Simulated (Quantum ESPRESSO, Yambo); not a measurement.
Planning a run of Yambo 5.3.0 on Te2W (2H monolayer). The input:

```
HF_and_locXC
gw0
dyson
ppa
em1d
rim_cut
rim_w
RandQpts= 3000000
RandGvec= 100 RL
CUTGeo= "slab z"
RandGvecW= 9 RL
EXXRLvcs= 88 Ry
VXCRLvcs= 352 Ry
Chimod= "HARTREE"
% BndsRnXp
 1 | 279 |
%
NGsBlkXp= 10 Ry
% LongDrXp
 1 | 1 | 0 |
%
% GbndRnge
 1 | 279 |
%
DysSolver= "n"
ExtendOut
PPAPntXp= 27.21138 eV
% QPkrange
 7 | 7 | 30 | 33 |
 1 | 1 | 30 | 33 |
%
```

```sh
OMP_NUM_THREADS=1 mpirun -n 4 yambo -F gw3.in -J gw3 -C gw3 > gw3.log
```

The stored states that it reads are on a 6×6×1 mesh. The cell holds 3 atoms: 1 W and 2 Te. Its edges and angles: a = 3.563 Å, b = 3.563 Å, c = 17.000 Å, α = 90.0°, β = 90.0°, γ = 120.0°. Vacuum lies along c.

How long will it take on 4 MPI ranks of Arm Neoverse V1, shared host, and how much memory?

It took 31 min; on shared hardware allow 15 min to 62 min. Peak host memory was 4.1 GiB.

The screening grows as filled bands × empty bands × pairs of k points, times the square of the screening basis for the matrix.

[Paths, hosts, dates, memory and timing lines, banners, echoed tables and standing remarks are left out of the program output.]

[Logs are printed without paths, hosts, clocks, repeated set-up lines and the standing remarks that a program may print on its own settings, such as how far it seeks lower states.]

[Runs of the session that timed out or met a known fault of the program may be left out.]

[Hosts, paths, dates, database ids (printed as entryN), source tags and the programs' standing remarks are cut or masked in the printed files.]

[This study's Quantum ESPRESSO runs used version 7.5.]
